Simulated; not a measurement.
# Simulated STM of 2H-TaSSe, 3 layers, 2H stacking, part 3 of 3

Aim: Tersoff-Hamann images and vacuum spectra of 2H-TaSSe, 3 layers, 2H stacking.

Plane-wave DFT, PBE-D4, built-in PAW (the session's first sound run).

So far. Step 2 (Relaxing the slab): The lattice constant a goes from 3.405 to 3.377 Å. Step 3 (Band densities for the images): Over the biases and setpoints the corrugation runs from 0.099 to 0.79 Å.

## Step 4: A changed input

Level of this step: plane-wave DFT, PBE-D4, built-in PAW; Tersoff-Hamann images.

A run with a changed input: it repeats the earlier run that gave the images with kpoints.mp_grid.grid from [24, 24, 1] to [5, 5, 1]; its output block differs too.

Input file input.yaml:

```yaml
crystal:
  lattice:
    - [3.3773302454, 0.0, 0.0]
    - [-1.6886651227, 2.9248537895, 0.0]
    - [0.0, 0.0, 32.7988123986]
  atoms:
    - { symbol: Se, position: [0.3333333333, 0.6666666667, 0.2591557248] }
    - { symbol: Ta, position: [0.0, 0.0, 0.3118711303] }
    - { symbol: S, position: [0.3333333333, 0.6666666667, 0.357861833] }
    - { symbol: Se, position: [0.0, 0.0, 0.4504826354] }
    - { symbol: Ta, position: [0.3333333333, 0.6666666667, 0.5030762349] }
    - { symbol: S, position: [0.0, 0.0, 0.5491722298] }
    - { symbol: Se, position: [0.3333333333, 0.6666666667, 0.6421244651] }
    - { symbol: Ta, position: [0.0, 0.0, 0.6946823204] }
    - { symbol: S, position: [0.3333333333, 0.6666666667, 0.7408442752] }
kpoints:
  mp_grid: { grid: [5, 5, 1] }
hamiltonian:
  xc: pbe
  dispersion: d4
scf:
  occupations: { method: fermi_dirac, width: 0.05 }
  convergence: { dr2_threshold: 1.0e-09 }
  n_extra_bands: 16
efield:
  axis: 3
  dipole_correction: true
  ramp_position: 0.97
  ramp_width: 0.06
output:
  band_densities: [{ e_range: [-1.5, 0] }, { e_range: [0, 1.5] }]
  write_potential: true
  write_density: true
  volumetric_format: npy
```

The run is started by

```
$ dft run input.yaml --threads 4 --pin off --max-ram 6144MiB --backend cpu --events-out ev --progress --plain --runs-dir out
```

Numbers of over 12 decimals in the logs are rounded to 6 here.

What it wrote:

```text
[...]
Crystal: 9 atoms, lattice volume = 323.993 Å³
Basis set: ecut = 420 eV, 6409 PW (Γ)
Bands: 69, of which v1, the nominal top of the filled ones, is band 53 counted from 1 (52 counted from 0)
Symmetry: 6 space group operations
[...]
k-points: 5 of 25 (time reversal used)
[...]
SCF iter   1: F=—  HF=-48921.626704 eV  |F-HF|=—  |Δ(HF+E_count)|=         —  Δρ=1.09e-2  dr2=2.45e1  ethr=1.77e-3  p=-0.072 e·Å  D=-3.99e-2 V/Å  ΔV_dip=1.31 eV  dr2_dipole=1.92e1  V_vac-E_F(+/−)=5.79/4.48 eV  ⟨swp⟩=7.2  Hψ=1451  notcnv=0  defer=20
[...]
SCF iter  11: F=-48921.440034 eV  HF=-48921.440034 eV  |F-HF|=4.22e-10  |Δ(HF+E_count)|=  5.02e-10  Δρ=3.33e-7  dr2=7.73e-10  ethr=1.00e-12  p=-0.014 e·Å  D=-7.73e-3 V/Å  ΔV_dip=0.25 eV  dr2_dipole=4.83e-12  V_vac-E_F(+/−)=5.60/5.35 eV  ⟨swp⟩=11.4  Hψ=1602  notcnv=0
SCF 1 converged in 11 iterations: F = -48921.440034 eV  dr2 = 7.73e-10
[...]
SCF converged after 11 iterations
Free energy (F): -48921.440034 eV
[...]
Internal energy: -48921.406123 eV  (E = F + TS)
E sigma→0 (E₀):  -48921.423078 eV
Entropy (-TS):   -0.033911 eV (-3.768 meV/atom)
Fermi energy:    3.735945 eV
Dipole field:    D = -0.007737 V/Å  (p = -0.013853 e·Å, saw-weighted, corrected)
Work function:   Φ+ = 5.5996 eV   Φ− = 5.3458 eV
[...]
--- Band table (eV; the first three rows and the last of 5) ---
  k-point 0: bands = [... 49 lower, 2.7816, 2.7816, 4.3288, 4.6884, 4.9512, 6.8501, 6.8501, 6.8620, ... 12 higher]
  k-point 1: bands = [... 49 lower, 2.4212, 2.7790, 3.8610, 3.8999, 3.9191, 6.1981, 6.3883, 6.5775, ... 12 higher]
  k-point 2: bands = [... 49 lower, 2.5864, 2.6525, 3.0743, 3.2026, 3.3080, 6.8518, 6.8639, 6.8854, ... 12 higher]
  k-point 4: bands = [... 49 lower, 1.9328, 2.0912, 3.8232, 3.9195, 4.0136, 6.4244, 6.4365, 6.4419, ... 12 higher]
--- Band densities, each state counted as filled ---
  window                                       electrons  max residual (eV)  cut levels
  e_range: [-1.5, 0]                            8.720000             2.6e-6           0
  e_range: [0, 1.5]                             3.120000             1.8e-4           0
```

Run time: 3.6 s. Hardware: 4 threads of Arm Neoverse V2, shared host; peak memory 0.77 GiB.

| quantity | this run | earlier run | difference |
| --- | --- | --- | --- |
| work function, upper face (eV) | 5.600 | 5.734 | -0.13 |
| work function, lower face (eV) | 5.346 | 5.478 | -0.13 |
| dipole along the normal (e·Å) | -0.01385 | -0.01396 | 1.1e-4 |
| decay constant at -1.5 V (Å⁻¹) | 1.415 | 1.421 | -0.0061 |
| corrugation at -1.5 V, setpoint from 2.5 Å (Å) | 0.7146 | 0.7885 | -0.074 |
| decay constant at +1.5 V (Å⁻¹) | 1.157 | 1.158 | -7.1e-4 |
| corrugation at +1.5 V, setpoint from 2.5 Å (Å) | 0.6951 | 0.6181 | 0.077 |

What moves beyond 0.01 in its unit (for the dipole 0.5 % and 5e-5 e·Å, for corrugations under 0.1 Å a tenth of their size): work function, upper face (-0.134 eV), work function, lower face (-0.132 eV), corrugation at +1.5 V, setpoint from 2.5 Å (+0.077 Å), corrugation at -1.5 V, setpoint from 2.5 Å (-0.0738 Å) and dipole along the normal (+0.000111 e·Å).

The change shows in the results, which are not taken further.

## Step 5: Varying the input

This step: plane-wave DFT, PBE-D4, built-in PAW; Tersoff-Hamann images, but for the change named below.

Another changed input: it repeats the earlier run that gave the images with kpoints.mp_grid.grid from [24, 24, 1] to [12, 12, 1], hamiltonian.dispersion from d4 to d3bj and scf.initial_density.chi_scale to 0.0; its output block differs too.

input.yaml: that of step 4 with these lines changed.

```diff
@@ -16,6 +16,6 @@
 kpoints:
-  mp_grid: { grid: [5, 5, 1] }
+  mp_grid: { grid: [12, 12, 1] }
 hamiltonian:
   xc: pbe
-  dispersion: d4
+  dispersion: d3bj
 scf:
@@ -24,2 +24,3 @@
   n_extra_bands: 16
+  initial_density: { chi_scale: 0.0 }
 efield:
```

What it wrote:

```text
[...]
Crystal: 9 atoms, lattice volume = 323.993 Å³
Basis set: ecut = 420 eV, 6409 PW (Γ)
Bands: 69, of which v1, the nominal top of the filled ones, is band 53 counted from 1 (52 counted from 0)
Symmetry: 6 space group operations
[...]
k-points: 19 of 144 (time reversal used)
[...]
SCF iter   1: F=—  HF=-48923.252095 eV  |F-HF|=—  |Δ(HF+E_count)|=         —  Δρ=3.25e-2  dr2=4.58e0  ethr=3.10e-3  p=0.001 e·Å  D=5.44e-4 V/Å  ΔV_dip=-0.02 eV  dr2_dipole=1.22e-1  V_vac-E_F(+/−)=6.66/6.68 eV  ⟨swp⟩=7.8  Hψ=5593  notcnv=0  defer=31
[...]
SCF iter  12: F=-48921.993454 eV  HF=-48921.993454 eV  |F-HF|=9.24e-10  |Δ(HF+E_count)|=   1.35e-9  Δρ=2.51e-7  dr2=8.30e-10  ethr=1.00e-12  p=-0.014 e·Å  D=-7.85e-3 V/Å  ΔV_dip=0.26 eV  dr2_dipole=2.85e-10  V_vac-E_F(+/−)=5.74/5.48 eV  ⟨swp⟩=13.5  Hψ=5499  notcnv=0
SCF 1 converged in 12 iterations: F = -48921.993454 eV  dr2 = 8.30e-10
[...]
SCF converged after 12 iterations
Free energy (F): -48921.993454 eV
[...]
Internal energy: -48921.931839 eV  (E = F + TS)
E sigma→0 (E₀):  -48921.962647 eV
Entropy (-TS):   -0.061616 eV (-6.846 meV/atom)
Fermi energy:    3.612919 eV
Dipole field:    D = -0.007833 V/Å  (p = -0.014024 e·Å, saw-weighted, corrected)
Work function:   Φ+ = 5.7350 eV   Φ− = 5.4781 eV
[...]
--- Band table (eV; the first three rows and the last of 19) ---
  k-point 0: bands = [... 49 lower, 2.7669, 2.7669, 4.3210, 4.6853, 4.9428, 6.8400, 6.8400, 6.8431, ... 12 higher]
  k-point 1: bands = [... 49 lower, 2.6638, 2.9255, 4.2757, 4.5375, 4.7026, 6.6552, 6.7063, 6.7187, ... 12 higher]
  k-point 2: bands = [... 49 lower, 2.4992, 2.8555, 4.0530, 4.1098, 4.1200, 6.2570, 6.4109, 6.5621, ... 12 higher]
  k-point 18: bands = [... 49 lower, 1.8741, 1.9026, 4.1602, 4.2336, 4.3077, 5.8825, 5.8848, 5.8877, ... 12 higher]
--- Band densities, each state counted as filled ---
  window                                       electrons  max residual (eV)  cut levels
  e_range: [-1.5, 0]                            9.430556             4.8e-6           0
  e_range: [0, 1.5]                             2.791667             3.6e-4           0
```

The job ended after 14 s (4 threads; peak memory 0.98 GiB; 54 s of CPU time).

| quantity | this run | earlier run | difference |
| --- | --- | --- | --- |
| work function, upper face (eV) | 5.735 | 5.734 | 0.0014 |
| work function, lower face (eV) | 5.478 | 5.478 | 2.4e-4 |
| dipole along the normal (e·Å) | -0.01402 | -0.01396 | -6.1e-5 |
| decay constant at -1.5 V (Å⁻¹) | 1.417 | 1.421 | -0.0040 |
| corrugation at -1.5 V, setpoint from 2.5 Å (Å) | 0.7748 | 0.7885 | -0.014 |
| decay constant at +1.5 V (Å⁻¹) | 1.157 | 1.158 | -0.0013 |
| corrugation at +1.5 V, setpoint from 2.5 Å (Å) | 0.6045 | 0.6181 | -0.014 |

What moves beyond 0.01 in its unit (for the dipole 0.5 % and 5e-5 e·Å, for corrugations under 0.1 Å a tenth of their size): corrugation at -1.5 V, setpoint from 2.5 Å (-0.0137 Å) and corrugation at +1.5 V, setpoint from 2.5 Å (-0.0136 Å).

The change shows in the results, which are not taken further.

## Step 6: Outcome

```yaml
work_function: 5.73 eV
filled_states_sample_bias_minus_1_v_setpoint_the_mean_density_at_2p5_a: corrugation 0.69 Å, highest over S
filled_states_sample_bias_minus_1_v_setpoint_the_mean_density_at_4_a: corrugation 0.23 Å, highest over S
filled_states_sample_bias_minus_1p5_v_setpoint_the_mean_density_at_2p5_a: corrugation 0.79 Å, highest over S
filled_states_sample_bias_minus_1p5_v_setpoint_the_mean_density_at_4_a: corrugation 0.25 Å, highest over S
filled_states_sample_bias_minus_2p5_v_setpoint_the_mean_density_at_2p5_a: corrugation 0.79 Å, highest over S
filled_states_sample_bias_minus_2p5_v_setpoint_the_mean_density_at_4_a: corrugation 0.26 Å, highest over S
empty_states_sample_bias_plus_1_v_setpoint_the_mean_density_at_2p5_a: corrugation 0.63 Å, highest over S
empty_states_sample_bias_plus_1_v_setpoint_the_mean_density_at_4_a: corrugation 0.11 Å, highest over S
empty_states_sample_bias_plus_1p5_v_setpoint_the_mean_density_at_2p5_a: corrugation 0.62 Å, highest over S
empty_states_sample_bias_plus_1p5_v_setpoint_the_mean_density_at_4_a: corrugation 0.10 Å, highest over S
empty_states_sample_bias_plus_2p5_v_setpoint_the_mean_density_at_2p5_a: corrugation 0.58 Å, highest over S
empty_states_sample_bias_plus_2p5_v_setpoint_the_mean_density_at_4_a: corrugation 0.099 Å, highest over S
```

What this shows: The bright spots lie over S in the filled states and over S in the empty states, with corrugations from 0.099 to 0.79 Å. Between 3 and 5 Å the density falls as exp(−2κz) with κ from 1.14 to 1.46 Å⁻¹, so the current drops by a factor of 9.8 to 18 per ångström. The Tersoff-Hamann model takes an s-wave tip and leaves out forces between tip and sample. Images nearer than 3 Å are at the edge of what it can describe. The first relaxation ran with spin and lost its moment, and the later runs have none; other magnetic states were not tried. Spin-orbit coupling is left out, which matters for the bands of elements this heavy.

[Logs are printed without paths, hosts, clocks, repeated set-up lines and the standing remarks that a program may print on its own settings, such as how far it seeks lower states.]

[Hosts, paths, dates, database ids (printed as entryN), source tags and the programs' standing remarks are cut or masked in the printed files.]
